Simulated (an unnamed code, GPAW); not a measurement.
# A 8-layer slab of Sr(110): simulated STM images, part 2 of 4

Aim: Tersoff-Hamann images of a 8-layer slab of Sr(110) at several biases.

GPAW 26.7.0 and the unnamed code; unnamed-code plane waves; slab in vacuum with a dipole correction, relaxation (the session's first sound run).

So far, dipole along the normal (e·Å): step 2 (relaxation) -1.6e-4.

## Step 3: Plane waves, PBE

The work function is the vacuum plateau of the electrostatic potential less the Fermi level; a dipole layer lets the two faces have plateaus of their own.

This step: GPAW, PAW setups; slab in vacuum (GPAW 26.7.0).

run.py reads:

```python
import json
import numpy as np
from ase import Atoms
from ase.dft.stm import STM
from gpaw import GPAW, PW

slab = Atoms(
    ['Sr', 'Sr', 'Sr', 'Sr', 'Sr', 'Sr', 'Sr', 'Sr'],
    positions=[
        [3.04000, 2.14960, 9.00000],
        [0.00000, 0.00000, 11.14960],
        [3.04000, 2.14960, 13.29921],
        [0.00000, 0.00000, 15.44881],
        [3.04000, 2.14960, 17.56753],
        [0.00000, 0.00000, 19.72450],
        [3.04000, 2.14960, 21.80776],
        [0.00000, 0.00000, 23.89951]],
    cell=[[6.08, 0.0, 0.0], [0.0, 4.29921, 0.0], [0.0, 0.0, 33.04723]],
    pbc=[True, True, False])

slab.calc = GPAW(mode=PW(400), xc='PBE', kpts={'size': (5, 7, 1), 'gamma': True},
                 occupations={'name': 'fermi-dirac', 'width': 0.1}, nbands='140%',
                 convergence={'density': 1e-05}, maxiter=200,
                 poissonsolver={'dipolelayer': 'xy'},
                 symmetry={'tolerance': 1e-3}, txt='slab.txt')
result = {}
energy = slab.get_potential_energy()
fermi = slab.calc.get_fermi_level()
v = slab.calc.get_electrostatic_potential().mean((0, 1)) - fermi
n = slab.calc.get_pseudo_density().mean((0, 1))
L = slab.cell[2, 2]
z = np.arange(len(v)) * L / len(v)
low, high = slab.positions[:, 2].min(), slab.positions[:, 2].max()
below, above = np.interp([low - 6.8, high + 6.8], z, v)
slopes = [np.interp(x, z, np.gradient(v, z)) for x in (low - 6.8, high + 6.8)]
eps = np.array([[slab.calc.get_eigenvalues(k, s) for k in range(len(slab.calc.get_ibz_k_points()))]
                for s in range(slab.calc.get_number_of_spins())]) - fermi
top, bottom = eps[eps < 0].max(), eps[eps > 0].min()
dipole = slab.get_dipole_moment()[2]
print(f'energy {energy:.4f} eV, Fermi level {fermi:.4f} eV, dipole {dipole:.5f} e A')
print(f'potential 6.8 A off the faces, from the Fermi level: lower {below:.4f} eV, upper {above:.4f} eV')
print(f'slope of the potential there: lower {slopes[0]:.5f}, upper {slopes[1]:.5f} eV/A')
print(f'nearest levels on the mesh: {top:.4f} and {bottom:.4f} eV')
print('magnetic moment', round(slab.get_magnetic_moment(), 3))
result.update(energy=energy, fermi=fermi, dipole=dipole, below=below, above=above, slopes=slopes, edges=[top, bottom],
              z=z.tolist(), v=v.tolist(), n=n.tolist(), positions=slab.positions.tolist(),
              forces=slab.get_forces(apply_constraint=False).tolist(), moments=slab.get_magnetic_moments().tolist())

# Images need the states of the whole zone, up to time reversal
slab.calc = slab.calc.fixed_density(symmetry={'point_group': False}, txt='states.txt',
                                    convergence={'bands': 'CBM+1.3'})
stm = STM(slab)
result['stm'] = []
for bias in [-1.0, 1.0]:
    height = high + 4.0
    current = stm.get_averaged_current(bias, height)
    x, y, h = stm.scan(bias, current)
    i, f = divmod(height / L * stm.ldos.shape[2], 1)
    I = abs((1 - f) * stm.ldos[:, :, int(i)] + f * stm.ldos[:, :, int(i) + 1])
    print(f'bias {bias} V: mean current at 4.0 A {current:.4e}, corrugation {np.ptp(h):.4f} A')
    result['stm'].append(dict(bias=bias, current=current, h=(h - high).tolist(), I=I.tolist()))
json.dump(result, open('result.json', 'w'))
```

Launch:

```bash
> OMP_NUM_THREADS=1 OPENBLAS_NUM_THREADS=1 python run.py
```

The program printed:

```text
energy -12.0233 eV, Fermi level 0.6048 eV, dipole -0.00030 e A
potential 6.8 A off the faces, from the Fermi level: lower 2.5981 eV, upper 2.6004 eV
slope of the potential there: lower -0.00017, upper 0.00016 eV/A
nearest levels on the mesh: -0.0146 and 0.0162 eV
magnetic moment 0.0
bias -1.0 V: mean current at 4.0 A 8.3671e-05, corrugation 0.5504 A
bias 1.0 V: mean current at 4.0 A 4.4397e-04, corrugation 0.5508 A
```

This step gave:

```
dipole along the normal                    : -2.96e-4 e·Å
levels nearest the Fermi level on the mesh : -0.01456, 0.01624 eV from the Fermi level
upper work function                        : 2.600 eV
lower work function                        : 2.598 eV
corrugation -1                             : 0.5504 Å
corrugation 1                              : 0.5508 Å
```

The electrostatic potential energy of an electron (without an applied field's), less the Fermi level, planar mean oscillates, so the rows of the table below give means over windows of 2.12 Å about each position, cut where the curve ends. Its maxima inside the range that stand out by 2 % of the span (Å: eV): 10.1: -0.956, 12.2: -0.824, 14.4: -0.832, 16.5: -0.957, 18.7: -0.806, 20.8: -1.04, 22.8: -1.15. Its minima: 9.0: -7.08, 11.2: -6.78, 13.3: -6.84, 15.5: -6.82, 17.6: -6.85, 19.7: -6.87, 21.8: -6.81, 24.0: -7.01.

Table of electrostatic potential energy of an electron (without an applied field's), less the Fermi level, planar mean by z; means over each step:

| z (Å) | electrostatic potential energy of an electron (without an applied field's), less the Fermi level, planar mean (eV) |
| --- | --- |
| 1.06 | 2.60 |
| 3.18 | 2.60 |
| 5.30 | 2.55 |
| 7.42 | 1.08 |
| 9.54 | -3.57 |
| 11.66 | -3.39 |
| 13.78 | -3.44 |
| 15.90 | -3.50 |
| 18.02 | -3.42 |
| 20.14 | -3.55 |
| 22.26 | -3.59 |
| 24.38 | -2.82 |
| 26.50 | 2.31 |
| 28.62 | 2.59 |
| 30.74 | 2.60 |
| 32.86 | 2.60 |

The pseudo valence density, planar mean oscillates, so the rows of the table below give means over windows of 2.07 Å about each position, cut where the curve ends. Its maxima inside the range that stand out by 2 % of the span (Å: e/Å³): 9.1: 0.297, 11.2: 0.311, 13.2: 0.304, 15.5: 0.309, 17.6: 0.310, 19.6: 0.301, 21.9: 0.306, 24.0: 0.300. Its minima: 10.1: 0.0764, 12.2: 0.0752, 14.5: 0.0776, 16.5: 0.0780, 18.6: 0.0757, 20.9: 0.0852, 22.9: 0.0829.

Pseudo valence density, planar mean against z; means over each step:

z (Å), pseudo valence density, planar mean (e/Å³) and a bar:
```
     3.10      0.000 
     5.17      0.001 
     7.24      0.020 ###
     9.31      0.175 ############################
    11.38      0.182 #############################
    13.45      0.181 #############################
    15.52      0.182 ##############################
    17.59      0.182 ##############################
    19.66      0.182 ##############################
    21.73      0.185 ##############################
    23.80      0.175 ############################
    25.87      0.012 ##
    27.94      0.000 
    30.01      0.000
```

Tip height over the top atom over a1 and a2. Sample bias -1 V, constant current at the mean current 4.0 Å over the top atom.

Values in Å, 12 rows by 16 columns, each cell a mean:
```
4.21 4.19 4.15 4.08 4.00 3.91 3.82 3.76 3.75 3.79 3.86 3.95 4.04 4.12 4.17 4.20
4.20 4.18 4.14 4.08 3.99 3.90 3.81 3.75 3.74 3.77 3.85 3.94 4.03 4.11 4.16 4.19
4.19 4.17 4.13 4.06 3.97 3.88 3.79 3.73 3.72 3.75 3.83 3.92 4.01 4.10 4.15 4.18
4.18 4.16 4.11 4.04 3.95 3.86 3.77 3.71 3.70 3.73 3.81 3.90 4.00 4.08 4.14 4.17
4.17 4.15 4.10 4.03 3.94 3.84 3.75 3.69 3.68 3.72 3.79 3.89 3.98 4.07 4.13 4.16
4.16 4.14 4.10 4.02 3.93 3.84 3.75 3.69 3.67 3.71 3.79 3.88 3.98 4.06 4.12 4.16
4.16 4.15 4.10 4.03 3.94 3.84 3.75 3.69 3.67 3.71 3.79 3.89 3.98 4.06 4.13 4.16
4.17 4.15 4.11 4.04 3.95 3.85 3.76 3.70 3.69 3.73 3.80 3.90 3.99 4.08 4.13 4.17
4.18 4.17 4.12 4.05 3.96 3.87 3.78 3.72 3.71 3.74 3.82 3.92 4.01 4.09 4.15 4.18
4.20 4.18 4.14 4.07 3.98 3.89 3.80 3.75 3.73 3.77 3.84 3.93 4.02 4.11 4.16 4.19
4.21 4.19 4.15 4.08 3.99 3.91 3.82 3.76 3.75 3.78 3.86 3.95 4.04 4.12 4.17 4.20
4.21 4.19 4.15 4.09 4.00 3.91 3.83 3.77 3.75 3.79 3.87 3.95 4.04 4.12 4.17 4.21
```
Columns: a1 from 0 to 0.967; rows upwards: a2 from 0 to 0.95.

Local density of states summed over the bias window over a1 and a2. Sample bias -1 V, constant height 4.0 Å over the top atom.

Ten even steps from '0' (0.51 × 1e-4 arbitrary) to '9' (1.23 × 1e-4 arbitrary):
```
999887654322110001122345678899
999887654322110001122345678899
999877654321100000112345677899
998876554321100000112345567889
998876543321100000112334567889
888776543221000000012234567788
888776543211000000011234567788
888766543211000000011234566788
887765543211000000011234556778
887765543211000000011234556778
887765543211000000011234556778
888766543211000000011234566788
888776543211000000011234567788
888776543221000000012234567788
998876543321100000112334567889
998876554321100000112345567889
999877654321100000112345677899
999887654322110001122345678899
999887654322110001122345678899
999887654322110001122345678899
```
Columns: a1 from 0 to 0.967; rows upwards: a2 from 0 to 0.95.

Tip height over the top atom over a1 and a2. Sample bias 1 V, constant current at the mean current 4.0 Å over the top atom.

Ten even steps from '0' (3.71 Å) to '9' (4.25 Å):
```
666655443221000000012234455666
666665443321000000012334456666
777665544321100000112344556677
777776554332110001123345567777
888777654432211111223445677788
888887665433211111233456678888
999887765443221112234456778899
999988766543221112234566788999
999988776543322222334567788999
999988776543322222334567788999
999988776543322222334567788999
999988766543221112234566788999
999887765443221112234456778899
888887665433211111233456678888
888777654432211111223445677788
777776554332110001123345567777
777665544321100000112344556677
666665443321000000012334456666
666655443221000000012234455666
666555433211000000011233455566
```
Columns: a1 from 0 to 0.967; rows upwards: a2 from 0 to 0.95.

Local density of states summed over the bias window over a1 and a2. Sample bias 1 V, constant height 4.0 Å over the top atom.

Ten even steps from '_' (3.07 × 1e-4 arbitrary) to '@' (6.50 × 1e-4 arbitrary):
```
++++======----::::....__________________....::::----======++
++++++======----::....__________________....::----======++++
**++++++++==----::::....______________....::::----==++++++++
********++++==----::....______________....::----==++++******
######****++++==--::::....__________....::::--==++++****####
%%%%####****++==----::......______......::----==++****####%%
%%%%%%%%##****++==--::::..............::::--==++****##%%%%%%
@@@@@@%%####**++==----::..............::----==++**####%%@@@@
@@@@@@%%%%##**++==----::..............::----==++**##%%%%@@@@
@@@@@@@@%%##**++====--::::..........::::--====++**##%%@@@@@@
@@@@@@%%%%##**++==----::..............::----==++**##%%%%@@@@
@@@@@@%%####**++==----::..............::----==++**####%%@@@@
%%%%%%%%##****++==--::::..............::::--==++****##%%%%%%
%%%%####****++==----::......______......::----==++****####%%
######****++++==--::::....__________....::::--==++++****####
********++++==----::....______________....::----==++++******
**++++++++==----::::....______________....::::----==++++++++
++++++======----::....__________________....::----======++++
++++======----::::....__________________....::::----======++
++========----::::....__________________....::::----========
```
Columns: a1 from 0 to 0.967; rows upwards: a2 from 0 to 0.95.

Force by atom:

```csv
atom,x (eV/Å),y (eV/Å),z (eV/Å),size
Sr1,0.0000,0.0000,0.0616,0.0616
Sr2,0.0000,0.0000,0.0174,0.0174
Sr3,0.0000,0.0000,-0.0695,0.0695
Sr4,0.0000,0.0000,-0.0201,0.0201
Sr5,0.0000,0.0000,0.0005,0.0005
Sr6,0.0000,0.0000,-0.0065,0.0065
Sr7,0.0000,0.0000,0.0038,0.0038
Sr8,0.0000,0.0000,0.0134,0.0134
```

The potential is flat to 1.7e-4 eV/Å where it is read, so the vacuum is wide enough. The geometry is the other program's minimum; here the largest force on a free atom is 0.013 eV/Å.

(Part 2 of 4 ends here.)

[Logs are printed without paths, hosts, clocks, repeated set-up lines and the standing remarks that a program may print on its own settings, such as how far it seeks lower states.]

[Hosts, paths, dates, database ids (printed as entryN), source tags and the programs' standing remarks are cut or masked in the printed files.]
